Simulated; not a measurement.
# Quasiparticle gap of GaP (zincblende (110) film, 7 layers), part 2 of 2

How far does one-shot GW move the LDA gap of GaP (zincblende (110) film, 7 layers)?

LDA, then G0W0 on it, plane waves, PAW. Known limits of the many-body steps: not at the basis limit; coarse mesh for a sheet; no spin-orbit coupling.

So far. Step 2 (The LDA band structure): The gap is indirect, with the least direct gap 0.66 eV higher. Step 3 (The quasiparticle correction): The gap on the mesh goes from 0.86 eV to 1.56 eV, a correction of +0.71 eV. Between the two edge states, bare exchange in place of the xc potential would open the gap by 5.33 eV, and correlation takes back 4.63 eV.

## Step 4: Spin-orbit coupling

Spin-orbit coupling can split or shift the edges; a non-collinear run measures by how much.

This step: DFT, LDA with spin-orbit coupling, plane waves, PAW.

input.yaml reads:

```yaml
crystal:
  lattice:
    - [3.8540855109, 0.0, 0.0]
    - [0.0, 5.4505, 0.0]
    - [0.0, 0.0, 46.7]
  atoms:
    - { symbol: Ga, position: [0.0, 0.0574055427, 0.387513044] }
    - { symbol: P, position: [0.5, 0.2617160879, 0.3743687915] }
    - { symbol: Ga, position: [0.5, 0.4851142704, 0.4174426372] }
    - { symbol: P, position: [0.0, 0.7319838638, 0.4190356087] }
    - { symbol: Ga, position: [0.0, -0.0107155935, 0.4597507363] }
    - { symbol: P, position: [0.5, 0.2384799374, 0.4591019747] }
    - { symbol: Ga, position: [0.5, 0.487015628, 0.5] }
    - { symbol: P, position: [0.0, 0.7350161543, 0.5] }
    - { symbol: Ga, position: [0.0, -0.0107155935, 0.5402492637] }
    - { symbol: P, position: [0.5, 0.2384799374, 0.5408980253] }
    - { symbol: Ga, position: [0.5, 0.4851142704, 0.5825573628] }
    - { symbol: P, position: [0.0, 0.7319838638, 0.5809643913] }
    - { symbol: Ga, position: [0.0, 0.0574055427, 0.612486956] }
    - { symbol: P, position: [0.5, 0.2617160879, 0.6256312085] }
  periodic: [true, true, false]
kpoints:
  mp_grid: { grid: [6, 4, 1] }
  band_path:
    path: [[0.0, 0.0, 0.0], [0.5, 0.0, 0.0], [0.5, 0.5, 0.0], [0.0, 0.5, 0.0]]
    npoints: 1
hamiltonian:
  xc: lda
scf:
  occupations: { method: fermi_dirac, width: 0.02 }
  n_extra_bands: 16
magnetization:
  noncollinear: true
  spin_orbit: true
output:
  eigenvalues: true
```

Command:

```bash
$ dft run input.yaml --threads 3 --pin off --max-ram 64512MiB --backend cuda --events-out ev --progress --plain --runs-dir out --devices 1 --max-vram 24GiB  # rebuilt from the run's record
```

Numbers of over 12 decimals in the logs are rounded to 6 here.

The program printed:

```text
[...]
GPUs: using 1 of 1 available (devices: 1).
[...]
non-collinear run that drives no moment, with spin-orbit: no starting moment large enough to seed its density (crystal.atoms[].spin), no starting occupations that ask for one, no magnetisation constraint and no magnetic field, so the semilocal B_xc is pinned to zero
[...]
GPU FFT provider: cuFFT
GPU libraries: cuBLAS 13.8.2, cuFFT 12.4.0, cuSOLVER 12.3.4
Crystal: 14 atoms, lattice volume = 981.013 Å³
Basis set: ecut = 420 eV, 19215 PW (Γ)
Bands: 142, of which v1, the nominal top of the filled ones, is band 126 counted from 1 (125 counted from 0)
Symmetry: 4 space group operations + 4 with time reversal
[...]
k-points: 12 of 24 (time reversal used)
Projection manifold: j_resolved (fully-relativistic pseudo-atomic orbitals)
[...]
GPU buffer pool allocated for 345600 grid points (all kernels)
[...]
SCF iter   1: F=—  HF=-31036.819829 eV  |F-HF|=—  |Δ(HF+E_count)|=         —  Δρ=2.39e-2  dr2=7.69e0  dr2_m=0.00e0 (ungated)  ethr=3.10e-3  |M|=0.00e0 ∫|m|=0.00e0 μB  |m|>n=0.0e0 m-floor=0.0e0 τ_xc=0.0e0  β_m=0.30  ⟨swp⟩=9.4  Hψ=10670  notcnv=0  defer=4
[...]
spin=Noncollinear: Resta preconditioning applied to the charge; magnetization (m_x, m_y, m_z) channels mix plain (no charge-response kernel on spin).
SCF iter   2: F=—  HF=-31034.966439 eV  |F-HF|=—  |Δ(HF+E_count)|=    1.85e0  Δρ=1.53e-2  dr2=2.57e0  dr2_m=0.00e0 (ungated)  ethr=3.10e-3  |M|=0.00e0 ∫|m|=0.00e0 μB  |m|>n=0.0e0 m-floor=0.0e0 τ_xc=0.0e0  β_m=0.49  ⟨swp⟩=2.5  Hψ=2568  notcnv=0  defer=132
[...]
SCF iter  11: F=-31034.236993 eV  HF=-31034.236993 eV  |F-HF|=2.14e-8  |Δ(HF+E_count)|=   1.70e-8  Δρ=1.58e-6  dr2=2.46e-8  dr2_m=0.00e0 (ungated)  ethr=7.94e-11  |M|=0.00e0 ∫|m|=0.00e0 μB  |m|>n=0.0e0 m-floor=0.0e0 τ_xc=0.0e0  ⟨swp⟩=16.3  Hψ=7927  notcnv=0
SCF 1 converged in 11 iterations: F = -31034.236993 eV  dr2 = 2.46e-8
[...]
concurrent solve slots: 2 of 3 are kept, ahead of what memory takes: no pass of the eigensolver takes more rounds on 2
[...]
SCF converged after 11 iterations
Magnetization: |M| = 0.0000 μB,  M = (+0.0000, +0.0000, +0.0000) μB
Absolute magnetization: 0.0000 μB (∫|m|)
  site 0: m = (+0.0000, +0.0000, +0.0000) μB, |m| = 0.0000 μB  (R = 0.95 Å)
  site 1: m = (+0.0000, +0.0000, +0.0000) μB, |m| = 0.0000 μB  (R = 0.95 Å)
  site 2: m = (+0.0000, +0.0000, +0.0000) μB, |m| = 0.0000 μB  (R = 0.97 Å)
  site 3: m = (+0.0000, +0.0000, +0.0000) μB, |m| = 0.0000 μB  (R = 0.95 Å)
  site 4: m = (+0.0000, +0.0000, +0.0000) μB, |m| = 0.0000 μB  (R = 0.96 Å)
  site 5: m = (+0.0000, +0.0000, +0.0000) μB, |m| = 0.0000 μB  (R = 0.97 Å)
  site 6: m = (+0.0000, +0.0000, +0.0000) μB, |m| = 0.0000 μB  (R = 0.97 Å)
  site 7: m = (+0.0000, +0.0000, +0.0000) μB, |m| = 0.0000 μB  (R = 0.96 Å)
  site 8: m = (+0.0000, +0.0000, +0.0000) μB, |m| = 0.0000 μB  (R = 0.96 Å)
  site 9: m = (+0.0000, +0.0000, +0.0000) μB, |m| = 0.0000 μB  (R = 0.97 Å)
  site 10: m = (+0.0000, +0.0000, +0.0000) μB, |m| = 0.0000 μB  (R = 0.97 Å)
  site 11: m = (+0.0000, +0.0000, +0.0000) μB, |m| = 0.0000 μB  (R = 0.95 Å)
  site 12: m = (+0.0000, +0.0000, +0.0000) μB, |m| = 0.0000 μB  (R = 0.95 Å)
  site 13: m = (+0.0000, +0.0000, +0.0000) μB, |m| = 0.0000 μB  (R = 0.95 Å)
Free energy (F): -31034.236993 eV
[...]
Internal energy: -31034.236993 eV  (E = F + TS)
E sigma→0 (E₀):  -31034.236993 eV
Fermi energy:    -5.115044 eV
[...]
--- Band table (eV; the first three rows and the last of 12) ---
[... rows of the band table ...]
```

Wall time 9.6 s (1 × NVIDIA H100 80GB HBM3 (shared by 3 runs) with 3 threads of AMD EPYC 7R13 (Zen 3), shared host); peak memory 1.6 GiB.

This step gave:

* gap: 0.8521 eV
* valence top at: Γ
* conduction bottom at: X
* least direct gap: 1.521 eV
* cell height: 46.7 Å
* thickness between outer atoms: 11.73 Å
* ionisation potential (top face): 5.541 eV
* electron affinity (top face): 4.689 eV

The gap is that of LDA.

With spin-orbit coupling the LDA gap goes from 0.856 eV to 0.852 eV, a change of −0.004 eV, read at the same corners and edge points and on the mesh. Added to the G0W0 gap, 1.562 eV, it gives 1.558 eV.

## Step 5: Outcome

```json
{"LDA gap": "0.86 eV, indirect", "G0W0 gap on the mesh": "1.56 eV, from k = Γ to k = (-0.500, 0.000, 0.000)", "with the spin-orbit change": "1.56 eV", "GW settings": "6×4×1 mesh, 1035 empty bands, screening to 60 eV", "known limits": "not at the basis limit; coarse mesh for a sheet"}
```

G0W0 changes the gap by +0.71 eV, from 0.86 eV to 1.56 eV on the mesh: the valence edge shifts by −0.20 eV and the conduction edge by +0.51 eV on the run's own scale; in a sheet such absolute shifts are far from their band limit. Z is 0.75 and 0.77 at the edges, as usual for well-defined quasiparticles. The GW step took 1.9 min, about 11 times the 10 s of the LDA step. Bands and cutoff are finite, so the gap is not at the basis limit. The miss can reach some tenths of an eV and take either sign; the mesh is an error of its own. In a film the band edges may be surface states, so its gap need not approach the bulk's. At these cutoffs the gaps of films stand short of the band limit, often by tenths of an eV, while the trend with thickness is less touched. The mesh in the plane is coarse for a sheet; gap and any exciton binding can still move on denser ones.

[Paths, hosts, dates, memory and timing lines, banners, echoed tables and standing remarks are left out of the program output.]

[Logs are printed without paths, hosts, clocks, repeated set-up lines and the standing remarks that a program may print on its own settings, such as how far it seeks lower states.]

[Runs of the session that timed out or met a known fault of the program may be left out.]

[Cells called generated may have been cut or substituted from an entry of the Crystallography Open Database or the Materials Project.]

[Hosts, paths, dates, database ids (printed as entryN), source tags and the programs' standing remarks are cut or masked in the printed files.]
